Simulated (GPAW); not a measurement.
# TaN (Fm-3m): the N K absorption edge

How does the N K edge of TaN (Fm-3m) move when the bonds are compressed or stretched?

Program: GPAW 26.7.0. Level of theory: X-ray absorption from dipole matrix elements to empty bands, plane-wave PAW PBE, without spin-orbit coupling. Results are calculated unless marked as measured.

### Step 1. The starting structure

The structure is cubic, space group Fm-3m (No. 225). The conventional cell has a = 4.358 Å, b = 4.358 Å, c = 4.358 Å, α = 90.00°, β = 90.00°, γ = 90.00°. Nearest to Ta lie 6 N at 2.18 Å. Nearest to N lie 6 Ta at 2.18 Å. Farther neighbours and most contacts between anions are not listed.

As a file:

```
Ta N
1.0
     0.00000    2.17900    2.17900
     2.17900    0.00000    2.17900
     2.17900    2.17900    0.00000
Ta N
1 1
Direct
  0.50000 0.50000 0.50000
  0.00000 0.00000 0.00000
```

### Step 2. Ground state of the crystal

A plain self-consistent run shows whether there is a gap, which decides the set-up of the core-hole run.

scf.py reads:

```python
import numpy as np
from ase import Atoms
from ase.parallel import parprint, paropen
from gpaw import GPAW, PW, FermiDirac, Mixer, MixerDif, setup_paths
from gpaw.test import gen
setup_paths.insert(0, '.')
gen('N', name='nch1s', xcname='PBE', corehole=(1, 0, 0), write_xml=True)
from gpaw.mpi import world
world.barrier()

atoms = Atoms('TaN',
    cell=[[0, 2.179, 2.179],
     [2.179, 0, 2.179],
     [2.179, 2.179, 0]],
    scaled_positions=[[0.5, 0.5, 0.5],
     [0, 0, 0]],
    pbc=True)
atoms.calc = calc = GPAW(legacy_gpaw=True, mode=PW(500, force_complex_dtype=True), xc='PBE', setups={1: 'nch1s'},
    kpts={'size': (10, 10, 10), 'gamma': True}, occupations=FermiDirac(0.05),
    charge=0, mixer=Mixer(0.1, 5, 50), maxiter=150,
    convergence={'density': 0.0001, 'eigenstates': 1e-6}, txt='scf.txt')
energy = atoms.get_potential_energy() + calc.get_reference_energy()
ef = calc.get_fermi_level()
out = dict(energy=energy, fermi=ef, forces=atoms.get_forces().tolist())
parprint(f'all-electron energy {energy:.4f} eV, Fermi level {ef:.4f} eV')
ev = np.array([[calc.get_eigenvalues(k, s) for k in range(len(calc.get_ibz_k_points()))] for s in range(calc.get_number_of_spins())])
out['homo'], out['lumo'], out['counts'] = ev[ev < ef].max(), ev[ev > ef].min(), sorted(set((ev < ef).sum((0, 2)).tolist()))
out['filled'] = (ev[:, 0] < ef).sum(1).tolist()
import json
with paropen('out.json', 'w') as f:
    json.dump(out, f)
```

Run with:

```console
OMP_NUM_THREADS=1 mpirun -n 4 gpaw python scf.py
```

Numbers of over 12 decimals in the logs are rounded to 6 here.

What it wrote:

```text
Input parameters:
  convergence: {density: 0.0001,
                eigenstates: 1e-06}
  kpts: {gamma: True,
         size: (10, 10, 10)}
  maxiter: 150
  mixer: {backend: pulay,
          beta: 0.1,
          method: separate,
          nmaxold: 5,
          weight: 50}
  mode: {ecut: 500.0,
         force_complex_dtype: True,
         name: pw}
  occupations: {fixmagmom: False,
                name: fermi-dirac,
                width: 0.05}
  setups: {1: nch1s}
  xc: PBE

Initialize ...

[... PAW data sets ...]

Reference energy: -425654.162998  # eV

Spin-paired calculation

[... convergence settings ...]
Symmetries present (total): 48
  [... symmetry matrices ...]

1000 k-points: 10 x 10 x 10 Monkhorst-Pack grid + [1/20,1/20,1/20]
47 k-points in the irreducible part of the Brillouin zone
       k-points in crystal coordinates                weights
   0:     0.00000000    0.00000000    0.00000000          1/1000
   1:     0.10000000    0.10000000    0.00000000          6/1000
   2:     0.10000000    0.10000000    0.10000000          8/1000
   3:     0.20000000    0.10000000    0.10000000         12/1000
   4:     0.20000000    0.20000000    0.00000000          6/1000
   5:     0.20000000    0.20000000    0.10000000         24/1000
   6:     0.20000000    0.20000000    0.20000000          8/1000
   7:     0.30000000    0.20000000    0.10000000         24/1000
   8:     0.30000000    0.20000000    0.20000000         24/1000
   9:     0.30000000    0.30000000    0.00000000          6/1000
          ...
  46:     0.50000000    0.50000000    0.50000000          4/1000

Wave functions: Plane wave expansion
  Cutoff energy: 500.000 eV
  Number of coefficients (min, max): 512, 544
  Pulay-stress correction: 0.000000 eV/Ang^3 (de/decut=0.000000)
  Using FFTW library
  Wavefunction extrapolation:
    Improved wavefunction reuse through dual PAW basis

Occupation numbers: Fermi-Dirac:
  width: 0.0500  # eV

Eigensolver
   Davidson(niter=2)

Densities:
  Coarse grid: 16*16*16 grid
  Fine grid: 32*32*32 grid
  Total Charge: 0.000000

Density mixing:
  Method: separate
  Backend: pulay
  Linear mixing parameter: 0.1
  old densities: 5
  Width of damping distribution: 1.1
  Damping of long wavelength oscillations: 50

[... Hamiltonian set-up ...]
Number of atoms: 2
Number of atomic orbitals: 17
Number of bands in calculation: 15
Number of valence electrons: 18
Bands to converge: occupied

... initialized

Initializing position-dependent things.

Density initialized from atomic densities
Creating initial wave functions:
  15 bands from LCAO basis set

              Ta

       N

Atomic positions and initial magnetic moments

Positions:
   0 Ta     2.179000    2.179000    2.179000    ( 0.0000,  0.0000,  0.0000)
   1 N      0.000000    0.000000    0.000000    ( 0.0000,  0.0000,  0.0000)

Unit cell:
           periodic     x           y           z      points  spacing
  1. axis:    yes    0.000000    2.179000    2.179000    16     0.1573
  2. axis:    yes    2.179000    0.000000    2.179000    16     0.1573
  3. axis:    yes    2.179000    2.179000    0.000000    16     0.1573

  Lengths:   3.081571   3.081571   3.081571
  Angles:   60.000000  60.000000  60.000000

Effective grid spacing dv^(1/3) = 0.1716

iter:   1   -20.866197
iter:   2   -20.072170   -0.97  -1.02
iter:   3   -19.357164   -1.25  -1.15
iter:   4   -19.358065   -2.51  -1.54
iter:   5   -19.372347   -2.04  -1.58
iter:   6   -19.365161   -3.00  -2.16
iter:   7   -19.368833c  -2.71  -2.55
iter:   8   -19.362891c  -3.35  -2.26
iter:   9   -19.362901c  -4.35  -3.57
iter:  10   -19.362877c  -5.47  -3.38
iter:  11   -19.362877c  -6.79c -4.45c

Converged after 11 iterations.

Dipole moment: (-0.000000, -0.000000, -0.000000) |e|*Ang

Energy contributions relative to reference atoms: (reference = -425654.162998)

Kinetic:        +20.596641
Potential:      -19.444227
External:        +0.000000
XC:             -20.310555
Entropy (-ST):   -0.005748
Local:           -0.201861
SIC:             +0.000000
--------------------------
Free energy:    -19.365751
Extrapolated:   -19.362877

Showing only first 2 kpts
 Kpt  Band  Eigenvalues  Occupancy
  0     7     12.15825    2.00000
  0     8     13.87385    2.00000
  0     9     13.87386    2.00000
  0    10     13.87386    2.00000

  1     7     11.62623    2.00000
  1     8     13.38560    2.00000
  1     9     14.93193    2.00000
  1    10     14.93196    2.00000

Fermi level: 16.08238

No gap
No difference between direct/indirect transitions

Forces in eV/Ang:
  0 Ta    0.00000    0.00000    0.00000
  1 N     0.00000    0.00000   -0.00000
Scalar-relativistic atomic PBE calculation for N (Nitrogen, Z=7)
Core hole in 1s state (1s occupation: 2.0)
300 radial gridpoints.
|------------------------------------------------|
|------------------------------------------------|
[... the atom generator's iteration count ...]

Energy contributions:
-------------------------
Kinetic:      +54.339986
XC:            -6.566540
Potential:   -102.225710
-------------------------
Total:        -54.452265

state      eigenvalue         ekin         rmax
-----------------------------------------------
1s^2.0 :   -14.137683    22.057244        0.148
2s^2.0 :    -0.682897     2.376541        1.013
2p^3.0 :    -0.260504     1.824138        0.974
-----------------------------------------------
(units: Bohr and Hartree)

Generating PAW setup
Kinetic energy of the core from tauc = 44.141722
Cutoffs:
rc(s)=1.140
rc(p)=1.000
rc(d)=1.090
rc(vbar)=1.120
rc(comp)=1.090
rc(nct)=1.140

Kinetic energy of the core states: 44.114489
Charge: 0.0
Core electrons: 2.0
Valence electrons: 5.0
Pseudo-core charge: 0.012446
Shape function alpha=8.417
Pseudo-electron charge 5.019651
state    eigenvalue         norm
--------------------------------
2s(2) :    -0.682897     1.073459
*s    :     0.317103
2p(3) :    -0.260504     0.953429
*p    :     0.739496
*d    :     0.000000
--------------------------------

Diagonalizing with gridspacing h=0.050

state   all-electron     PAW
-------------------------------
2s:      -0.682897    -0.683965
2p:      -0.260504    -0.262602
*d:                    0.047814
*f:                    0.075943
-------------------------------
all-electron energy -425673.5259 eV, Fermi level 16.0824 eV
```

Elapsed: 4.1 s, on 4 MPI ranks of Arm Neoverse V2, shared host; peak memory 0.16 GiB; 16 s of CPU time.

The mesh shows no gap, so the system is treated as a metal and the core electron is put at the Fermi level (neutral cell).

### Step 3. Supercell without a hole, the energy reference

The photon energy needs a difference of total energies, so the cell and mesh of the coming hole run are first run without a hole.

Edit scf.py of step 2 so:

```diff
@@ -10,11 +10,25 @@
 
-atoms = Atoms('TaN',
-    cell=[[0, 2.179, 2.179],
-     [2.179, 0, 2.179],
-     [2.179, 2.179, 0]],
-    scaled_positions=[[0.5, 0.5, 0.5],
-     [0, 0, 0]],
+atoms = Atoms('Ta8N8',
+    cell=[[0, 4.358, 4.358],
+     [4.358, 0, 4.358],
+     [4.358, 4.358, 0]],
+    scaled_positions=[[0.25, 0.25, 0.25],
+     [0.25, 0.25, 0.75],
+     [0.25, 0.75, 0.25],
+     [0.75, 0.25, 0.25],
+     [0.25, 0.75, 0.75],
+     [0.75, 0.25, 0.75],
+     [0.75, 0.75, 0.25],
+     [0.75, 0.75, 0.75],
+     [0, 0, 0],
+     [0, 0, 0.5],
+     [0, 0.5, 0],
+     [0.5, 0, 0],
+     [0, 0.5, 0.5],
+     [0.5, 0, 0.5],
+     [0.5, 0.5, 0],
+     [0.5, 0.5, 0.5]],
     pbc=True)
-atoms.calc = calc = GPAW(legacy_gpaw=True, mode=PW(500, force_complex_dtype=True), xc='PBE', setups={1: 'nch1s'},
-    kpts={'size': (10, 10, 10), 'gamma': True}, occupations=FermiDirac(0.05),
+atoms.calc = calc = GPAW(legacy_gpaw=True, mode=PW(500, force_complex_dtype=True), xc='PBE', setups={8: 'nch1s'},
+    kpts={'size': (5, 5, 5), 'gamma': True}, occupations=FermiDirac(0.1),
     charge=0, mixer=Mixer(0.1, 5, 50), maxiter=150,
```

What it wrote:

```text
Input parameters:
  convergence: {density: 0.0001,
                eigenstates: 1e-06}
  kpts: {gamma: True,
         size: (5, 5, 5)}
  maxiter: 150
  mixer: {backend: pulay,
          beta: 0.1,
          method: separate,
          nmaxold: 5,
          weight: 50}
  mode: {ecut: 500.0,
         force_complex_dtype: True,
         name: pw}
  occupations: {fixmagmom: False,
                name: fermi-dirac,
[...]
2s(2) :    -0.682897     1.073459
*s    :     0.317103
2p(3) :    -0.260504     0.953429
*p    :     0.739496
*d    :     0.000000
--------------------------------

Diagonalizing with gridspacing h=0.050

state   all-electron     PAW
-------------------------------
2s:      -0.682897    -0.683965
2p:      -0.260504    -0.262602
*d:                    0.047814
*f:                    0.075943
-------------------------------
all-electron energy -3405388.2074 eV, Fermi level 16.0806 eV
[key lines of the parts left out:]
Converged after 19 iterations.
Dipole moment: (-0.000000, -0.000000, -0.000000) |e|*Ang
Free energy:   -154.994829
Fermi level: 16.08058
```

It took 38 s on 4 MPI ranks; peak memory 0.27 GiB; 2.5 min of CPU time.

Reference energy: -3405388.207 eV with the cores included.

(Part 1 of 3 ends here.)

[Banner, clock and machine lines of the logs are left out without a mark of their own.]

[Logs are printed without paths, hosts, clocks, repeated set-up lines and the standing remarks that a program may print on its own settings, such as how far it seeks lower states.]

[Hosts, paths, dates, database ids (printed as entryN), source tags and the programs' standing remarks are cut or masked in the printed files.]

[Lists of maxima count a maximum above −3 eV only where it reaches 4 % of the highest in the window and stands out from its surroundings by 2 % of it (1.5 % where it reaches 55 %); shoulders and weaker maxima are passed over, and of the rest the first, up to two pre-edge ones and the few strongest are named.]
